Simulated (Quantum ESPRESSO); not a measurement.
# Tuning the work function of Hf(0001), part 5 of 14

Which overlayers raise and which lower the work function of Hf(0001), and does electronegativity predict it?

Quantum ESPRESSO 7.5; plane-wave DFT, PBE, GBRV ultrasoft pseudopotentials.

So far. Step 5 (Projected density of states, clean face): The atomic orbitals miss 0.2 % of the occupied states; for empty states the projections can miss much more. Step 6 (Relaxing the ions, Si overlayer): The relaxation lowers the energy by 16 meV an atom. On the free atoms the largest force ends at 0.010 eV/Å.

### 7. Ground state, Si overlayer

Si.esm.in reads:

```
&control
  prefix = 'Si.esm'
  outdir = './out'
  pseudo_dir = './pseudo'
  calculation = 'scf'
  tprnfor = .true.
/
&system
  ibrav = 0
  nat = 5
  ntyp = 2
  ecutwfc = 40
  ecutrho = 200
  occupations = 'smearing'
  smearing = 'mv'
  degauss = 0.02
  assume_isolated = 'esm'
  esm_bc = 'bc1'
/
&electrons
  conv_thr = 1e-07
  mixing_beta = 0.4
  electron_maxstep = 120
  mixing_mode = 'local-TF'
/
ATOMIC_SPECIES
  Hf  178.4900  hf_pbe_v1.uspp.F.UPF
  Si  28.0850  si_pbe_v1.uspp.F.UPF
CELL_PARAMETERS angstrom
  3.20000000000000 0.00000000000000 0.00000000000000
  1.60000000000000 2.77128129211020 0.00000000000000
  0.00000000000000 0.00000000000000 26.59360000000000
ATOMIC_POSITIONS crystal
  Hf  0.666666666700 0.666666666700 -0.193185959000
  Hf  0.000000000000 0.000000000000 -0.098005163700
  Hf  0.666666666700 0.666666666700 -0.000848847200
  Hf  0.000000000000 0.000000000000 0.092321867000
  Si  0.000000000000 0.000000000000 0.193185959000
K_POINTS automatic
  12 12 1 0 0 0
```

On the command line:

```
> OMP_NUM_THREADS=1 mpirun -n 4 pw.x -nk 4 -in Si.esm.in > Si.esm.out
```

The log of the run:

```text
[banner, memory and clock lines left out]
Program PWSCF v.7.5 starts
[citation notice left out]

[...]
Message from routine setup:
[...]
bravais-lattice index     =            0
     lattice parameter (alat)  =       6.0471  a.u.
     unit-cell volume          =    1591.4915 (a.u.)^3
     number of atoms/cell      =            5
     number of atomic types    =            2
     number of electrons       =        52.00
     number of Kohn-Sham states=           31
     kinetic-energy cutoff     =      40.0000  Ry
     charge density cutoff     =     200.0000  Ry
     scf convergence threshold =      1.0E-07
     mixing beta               =       0.4000
     number of iterations used =            8  local-TF  mixing
     Exchange-correlation= SLA  PW   PBE  PBE
                           (   1   4   3   4   0   0   0)

     Effective Screening Medium Method
     Boundary Conditions: Vacuum-Slab-Vacuum
     total charge in unit cell        =   0.0000
     grid points for fit at edges     =        4

[...]
PseudoPot. # 1 for Hf read from file:
     ./pseudo/hf_pbe_v1.uspp.F.UPF
     Pseudo is Ultrasoft + core correction, Zval = 12.0
     Generated by new atomic code, or converted to UPF format
     Using radial grid of  921 points,  8 beta functions with:
                l(1) =   0
                l(2) =   0
                l(3) =   0
                l(4) =   1
                l(5) =   1
                l(6) =   2
                l(7) =   2
                l(8) =   3
     Q(r) pseudized with  6 coefficients,  rinner =    1.200   1.200   1.200
                                                       1.200   1.200   1.200
                                                       1.200

     PseudoPot. # 2 for Si read from file:
     ./pseudo/si_pbe_v1.uspp.F.UPF
     Pseudo is Ultrasoft + core correction, Zval =  4.0
     Generated by new atomic code, or converted to UPF format
     Using radial grid of  899 points,  6 beta functions with:
                l(1) =   0
                l(2) =   0
                l(3) =   1
                l(4) =   1
                l(5) =   2
                l(6) =   2
     Q(r) pseudized with  8 coefficients,  rinner =    0.900   0.900   0.900
                                                       0.900   0.900

     atomic species   valence    mass     pseudopotential
     Hf               12.00   178.49000     Hf( 1.00)
     Si                4.00    28.08500     Si( 1.00)

      6 Sym. Ops. (no inversion) found

[...]
number of k points=    19  Marzari-Vanderbilt smearing, width (Ry)=  0.0200
[...]
Dense  grid:    76097 G-vectors     FFT dimensions: (  27,  27, 240)

     Smooth grid:    54275 G-vectors     FFT dimensions: (  25,  25, 216)

     Check: negative core charge=   -0.000017

     Initial potential from superposition of free atoms

     starting charge      43.9993, renormalised to      52.0000

     negative rho (up, down):  5.019E-01 0.000E+00
     Starting wfcs are   56 randomized atomic wfcs

     per-process dynamical memory:    85.6 Mb

     Self-consistent Calculation

     iteration #  1     ecut=    40.00 Ry     beta= 0.40
     Davidson diagonalization with overlap
     c_bands:  4 eigenvalues not converged
     c_bands:  5 eigenvalues not converged
     c_bands:  4 eigenvalues not converged
     c_bands:  1 eigenvalues not converged
     c_bands:  2 eigenvalues not converged
     ethr =  1.00E-02,  avg # of iterations = 24.3

     negative rho (up, down):  8.213E-01 0.000E+00

     total energy              =    -572.87334426 Ry
     estimated scf accuracy    <    1062.12513590 Ry

     iteration #  2     ecut=    40.00 Ry     beta= 0.40
[...]
c_bands:  4 eigenvalues not converged
     c_bands:  4 eigenvalues not converged
     c_bands:  5 eigenvalues not converged
[...]
negative rho (up, down):  8.273E-01 0.000E+00

[...]
total energy              =    -627.10908699 Ry
     estimated scf accuracy    <     114.26193163 Ry

     iteration #  3     ecut=    40.00 Ry     beta= 0.40
[...]
c_bands:  1 eigenvalues not converged
[...]
negative rho (up, down):  1.011E+00 0.000E+00

[...]
total energy              =    -665.52856792 Ry
     estimated scf accuracy    <     285.41560034 Ry

     iteration #  4     ecut=    40.00 Ry     beta= 0.40
[...]
negative rho (up, down):  3.093E+00 0.000E+00

[...]
total energy              =    -650.00211621 Ry
     estimated scf accuracy    <     286.59594412 Ry

     iteration #  5     ecut=    40.00 Ry     beta= 0.40
[...]
negative rho (up, down):  2.709E+00 0.000E+00

[...]
total energy              =    -653.07693309 Ry
     estimated scf accuracy    <     124.48777229 Ry

     iteration #  6     ecut=    40.00 Ry     beta= 0.40
[...]
negative rho (up, down):  3.701E+00 0.000E+00

[...]
total energy              =    -646.03618383 Ry
     estimated scf accuracy    <     113.71437385 Ry

[...]
iteration # 87     ecut=    40.00 Ry     beta= 0.40
[...]
c_bands:  1 eigenvalues not converged
[...]
negative rho (up, down):  4.421E-01 0.000E+00

[...]
total energy              =    -645.25985058 Ry
     estimated scf accuracy    <       0.00000054 Ry

     iteration # 88     ecut=    40.00 Ry     beta= 0.40
[...]
negative rho (up, down):  4.421E-01 0.000E+00

[...]
total energy              =    -645.25985654 Ry
     estimated scf accuracy    <       0.00000024 Ry

     iteration # 89     ecut=    40.00 Ry     beta= 0.40
[...]
negative rho (up, down):  4.421E-01 0.000E+00

[...]
total energy              =    -645.25985840 Ry
     estimated scf accuracy    <       0.00000014 Ry

     iteration # 90     ecut=    40.00 Ry     beta= 0.40
[...]
negative rho (up, down):  4.421E-01 0.000E+00

[...]
End of self-consistent calculation

          k = 0.0000 0.0000 0.0000 (  6689 PWs)   bands (ev):

   -66.9674 -66.6415 -66.5404 -66.5054 -35.7926 -35.5719 -35.2822 -35.2822
   -35.2218 -35.0339 -35.0339 -34.9461 -34.9179 -34.9179 -34.8654 -34.8654
   -13.7531 -11.5834 -10.5775  -9.3441  -8.5543  -6.6755  -4.8394  -4.3884
    -4.1262  -3.5741  -3.5696  -3.5473  -3.5464  -3.5210  -3.3166

          k = 0.0000 0.0962 0.0000 (  6739 PWs)   bands (ev):

   -66.9650 -66.6389 -66.5379 -66.5035 -35.7833 -35.5628 -35.3258 -35.2913
   -35.2229 -35.0723 -35.0441 -34.9677 -34.9314 -34.9273 -34.8988 -34.8723
   -13.6276 -11.3820 -10.3832  -9.1461  -8.3448  -6.5894  -4.8972  -4.5914
    -4.2350  -3.9145  -3.7875  -3.5496  -3.4157  -3.3655  -3.2985

[...]
the Fermi energy is    -4.7498 ev

!    total energy              =    -645.25984739 Ry
     estimated scf accuracy    <       0.00000004 Ry
     smearing contrib. (-TS)   =      -0.00221097 Ry
     internal energy E=F+TS    =    -645.25763643 Ry

     The total energy is F=E-TS. E is the sum of the following terms:
     one-electron contribution =    7523.20151277 Ry
     hartree contribution      =   -3778.66021555 Ry
     xc contribution           =    -306.77907041 Ry
     ewald contribution        =   -4083.01986324 Ry

     convergence has been achieved in  90 iterations

     negative rho (up, down):  4.421E-01 0.000E+00

     Forces acting on atoms (cartesian axes, Ry/au):

     atom    1 type  1   force =     0.00000000    0.00000000    0.02134347
     atom    2 type  1   force =     0.00000000    0.00000000   -0.02157434
     atom    3 type  1   force =     0.00000000    0.00000000   -0.00013118
     atom    4 type  1   force =     0.00000000    0.00000000    0.00017298
     atom    5 type  2   force =     0.00000000    0.00000000    0.00014281

     Total force =     0.030349     Total SCF correction =     0.000329

[...]
```

Run time: 5.3 min. Hardware: 4 MPI ranks of Arm Neoverse V1, shared host; peak memory 0.88 GiB.

Numbers from this step:

- free energy: -8779.2075 eV
- Fermi energy: -4.750 eV
- vacuum line at the lower end of the cell, over the Fermi level: 4.437 eV
- vacuum line at the upper end of the cell, over the Fermi level: 5.062 eV

The potential energy, planar mean oscillates, so the rows of the table below give means over windows of 2.55 Å about each position, cut where the curve ends. Its maxima inside the range that stand out by 2 % of the span (Å: eV): -3.9: -0.422, -1.3: -0.298, 1.2: -0.892, 4.0: 1.80. Its minima: -5.4: -7.81, -2.3: -7.43, -0.3: -7.40, 2.8: -7.75, 5.1: -11.4.

Electrostatic potential energy of an electron; zero at the Fermi level. Potential energy, planar mean against z; means over each step:

| z (Å) | potential energy, planar mean (eV) |
| --- | --- |
| -12.03 | 4.44 |
| -9.48 | 4.42 |
| -6.93 | 1.43 |
| -4.38 | -4.87 |
| -1.83 | -4.65 |
| 0.72 | -5.01 |
| 3.27 | -3.53 |
| 5.82 | -2.66 |
| 8.37 | 5.02 |
| 10.92 | 5.06 |

The covered face stands at 5.06 eV against 4.42 eV when clean.

Inside the slab this potential holds the local part of the pseudopotentials, which can be repulsive at the nuclei; only its value in the vacuum has a meaning of its own.

### 8. Projected density of states, Si overlayer

Si.pdos.in reads:

```
&projwfc
  prefix = 'Si.esm'
  outdir = './out'
  filpdos = 'Si.pdos'
  Emin = -12.75
  Emax = -0.75
  DeltaE = 0.1
  ngauss = 0
  degauss = 0.01
/
```

On the command line:

```
> OMP_NUM_THREADS=1 mpirun -n 4 projwfc.x -in Si.pdos.in > Si.pdos.out
```

The log of the run:

```text
[banner, memory and clock lines left out]
Program PROJWFC v.7.5 starts

          URL

     ./out/Si.esm.save/

     IMPORTANT: XC functional enforced from input :
     Exchange-correlation= PBE
                           (   1   4   3   4   0   0   0)
     Any further DFT definition will be discarded
     Please, verify this is what you really want

     Check: negative core charge=   -0.000017

     negative rho (up, down):  4.421E-01 0.000E+00

     Gaussian broadening (read from input): ngauss,degauss=   0    0.010000

     Calling projwave ....
     one sub-group per band group will be used

     linear algebra parallelized on   4 procs

  Problem Sizes
  natomwfc =           56
  nx       =           28
  nbnd     =           31
  nkstot   =           19
  npwx     =         1722
  nkb      =          122

     Atomic states used for projection
     (read from pseudopotential files):

     state #   1: atom   1 (Hf ), wfc  1 (l=0 m= 1)
     state #   2: atom   1 (Hf ), wfc  2 (l=1 m= 1)
     state #   3: atom   1 (Hf ), wfc  2 (l=1 m= 2)
     state #   4: atom   1 (Hf ), wfc  2 (l=1 m= 3)
     state #   5: atom   1 (Hf ), wfc  3 (l=0 m= 1)
     state #   6: atom   1 (Hf ), wfc  4 (l=1 m= 1)
     state #   7: atom   1 (Hf ), wfc  4 (l=1 m= 2)
     state #   8: atom   1 (Hf ), wfc  4 (l=1 m= 3)
     state #   9: atom   1 (Hf ), wfc  5 (l=2 m= 1)
     state #  10: atom   1 (Hf ), wfc  5 (l=2 m= 2)
     state #  11: atom   1 (Hf ), wfc  5 (l=2 m= 3)
     state #  12: atom   1 (Hf ), wfc  5 (l=2 m= 4)
     state #  13: atom   1 (Hf ), wfc  5 (l=2 m= 5)
     state #  14: atom   2 (Hf ), wfc  1 (l=0 m= 1)
     state #  15: atom   2 (Hf ), wfc  2 (l=1 m= 1)
     state #  16: atom   2 (Hf ), wfc  2 (l=1 m= 2)
     state #  17: atom   2 (Hf ), wfc  2 (l=1 m= 3)
     state #  18: atom   2 (Hf ), wfc  3 (l=0 m= 1)
     state #  19: atom   2 (Hf ), wfc  4 (l=1 m= 1)
     state #  20: atom   2 (Hf ), wfc  4 (l=1 m= 2)
     state #  21: atom   2 (Hf ), wfc  4 (l=1 m= 3)
     state #  22: atom   2 (Hf ), wfc  5 (l=2 m= 1)
     state #  23: atom   2 (Hf ), wfc  5 (l=2 m= 2)
     state #  24: atom   2 (Hf ), wfc  5 (l=2 m= 3)
     state #  25: atom   2 (Hf ), wfc  5 (l=2 m= 4)
     state #  26: atom   2 (Hf ), wfc  5 (l=2 m= 5)
     state #  27: atom   3 (Hf ), wfc  1 (l=0 m= 1)
     state #  28: atom   3 (Hf ), wfc  2 (l=1 m= 1)
     state #  29: atom   3 (Hf ), wfc  2 (l=1 m= 2)
     state #  30: atom   3 (Hf ), wfc  2 (l=1 m= 3)
     state #  31: atom   3 (Hf ), wfc  3 (l=0 m= 1)
     state #  32: atom   3 (Hf ), wfc  4 (l=1 m= 1)
     state #  33: atom   3 (Hf ), wfc  4 (l=1 m= 2)
     state #  34: atom   3 (Hf ), wfc  4 (l=1 m= 3)
     state #  35: atom   3 (Hf ), wfc  5 (l=2 m= 1)
     state #  36: atom   3 (Hf ), wfc  5 (l=2 m= 2)
     state #  37: atom   3 (Hf ), wfc  5 (l=2 m= 3)
     state #  38: atom   3 (Hf ), wfc  5 (l=2 m= 4)
     state #  39: atom   3 (Hf ), wfc  5 (l=2 m= 5)
     state #  40: atom   4 (Hf ), wfc  1 (l=0 m= 1)
     state #  41: atom   4 (Hf ), wfc  2 (l=1 m= 1)
     state #  42: atom   4 (Hf ), wfc  2 (l=1 m= 2)
     state #  43: atom   4 (Hf ), wfc  2 (l=1 m= 3)
     state #  44: atom   4 (Hf ), wfc  3 (l=0 m= 1)
     state #  45: atom   4 (Hf ), wfc  4 (l=1 m= 1)
     state #  46: atom   4 (Hf ), wfc  4 (l=1 m= 2)
     state #  47: atom   4 (Hf ), wfc  4 (l=1 m= 3)
     state #  48: atom   4 (Hf ), wfc  5 (l=2 m= 1)
     state #  49: atom   4 (Hf ), wfc  5 (l=2 m= 2)
     state #  50: atom   4 (Hf ), wfc  5 (l=2 m= 3)
     state #  51: atom   4 (Hf ), wfc  5 (l=2 m= 4)
     state #  52: atom   4 (Hf ), wfc  5 (l=2 m= 5)
     state #  53: atom   5 (Si ), wfc  1 (l=0 m= 1)
     state #  54: atom   5 (Si ), wfc  2 (l=1 m= 1)
     state #  55: atom   5 (Si ), wfc  2 (l=1 m= 2)
     state #  56: atom   5 (Si ), wfc  2 (l=1 m= 3)

[... projections of each state ...]
Lowdin Charges:

     Atom #   1: total charge =  11.9491, s =  2.6310,
     Atom #   1: total charge =  11.9491, p =  6.9904, pz=  2.3372, px=  2.3266, py=  2.3266,
     Atom #   1: total charge =  11.9491, d =  2.3277, dz2=  0.4073, dxz=  0.4440, dyz=  0.4440, dx2-y2=  0.5162, dxy=  0.5162,
     Atom #   2: total charge =  12.0054, s =  2.5201,
     Atom #   2: total charge =  12.0054, p =  7.1104, pz=  2.3539, px=  2.3782, py=  2.3782,
     Atom #   2: total charge =  12.0054, d =  2.3750, dz2=  0.5281, dxz=  0.4327, dyz=  0.4327, dx2-y2=  0.4908, dxy=  0.4908,
     Atom #   3: total charge =  11.9808, s =  2.5169,
     Atom #   3: total charge =  11.9808, p =  7.0863, pz=  2.3413, px=  2.3725, py=  2.3725,
     Atom #   3: total charge =  11.9808, d =  2.3776, dz2=  0.5157, dxz=  0.4410, dyz=  0.4410, dx2-y2=  0.4899, dxy=  0.4899,
     Atom #   4: total charge =  12.0866, s =  2.5610,
     Atom #   4: total charge =  12.0866, p =  7.0876, pz=  2.3996, px=  2.3440, py=  2.3440,
     Atom #   4: total charge =  12.0866, d =  2.4380, dz2=  0.6622, dxz=  0.3881, dyz=  0.3881, dx2-y2=  0.4998, dxy=  0.4998,
     Atom #   5: total charge =   3.8516, s =  1.6268,
     Atom #   5: total charge =   3.8516, p =  2.2248, pz=  0.8491, px=  0.6879, py=  0.6879,
     Atom #   5: total charge =   3.8516, d =  0.0000, dz2=  0.0000, dxz=  0.0000, dyz=  0.0000, dx2-y2=  0.0000, dxy=  0.0000,
     Spilling Parameter:   0.0024

Note: The following floating-point exceptions are signalling: IEEE_DIVIDE_BY_ZERO IEEE_UNDERFLOW_FLAG
Note: The following floating-point exceptions are signalling: IEEE_DIVIDE_BY_ZERO IEEE_UNDERFLOW_FLAG
Note: The following floating-point exceptions are signalling: IEEE_DIVIDE_BY_ZERO IEEE_UNDERFLOW_FLAG
Note: The following floating-point exceptions are signalling: IEEE_DIVIDE_BY_ZERO IEEE_UNDERFLOW_FLAG
```

It took 1.7 s on 4 MPI ranks; peak memory 0.15 GiB; 6.5 s of CPU time.

Read from the output:

* spilling of the projection: 0.0024

Projected DOS an atom over height of the atomic layer and energy from the Fermi level. Columns are the atomic layers from the bottom up.

Ten even steps from '0' (0.00 states/eV) to '9' (2.11 states/eV), each cell a mean:
```
85652
94452
94554
54331
69763
54574
22343
34432
44432
23322
22220
22210
00000
11110
00000
00012
00013
00001
00002
00001
00002
00001
```
Columns: height of the atomic layer (Å) from -5.14 to 5.14; rows upwards: energy from the Fermi level (eV) from -8.00 to 0.800.

The atomic orbitals miss 0.2 % of the occupied states; for empty states the projections can miss much more.

[end of part 5 of 14]

[Logs are printed without paths, hosts, clocks, repeated set-up lines and the standing remarks that a program may print on its own settings, such as how far it seeks lower states.]

[Hosts, paths, dates, database ids (printed as entryN), source tags and the programs' standing remarks are cut or masked in the printed files.]

[Maps of the electrostatic potential energy from the unnamed code leave out the sawtooth potential of an applied field or a dipole correction, so their vacuum need not be flat; planar profiles and work functions include it.]
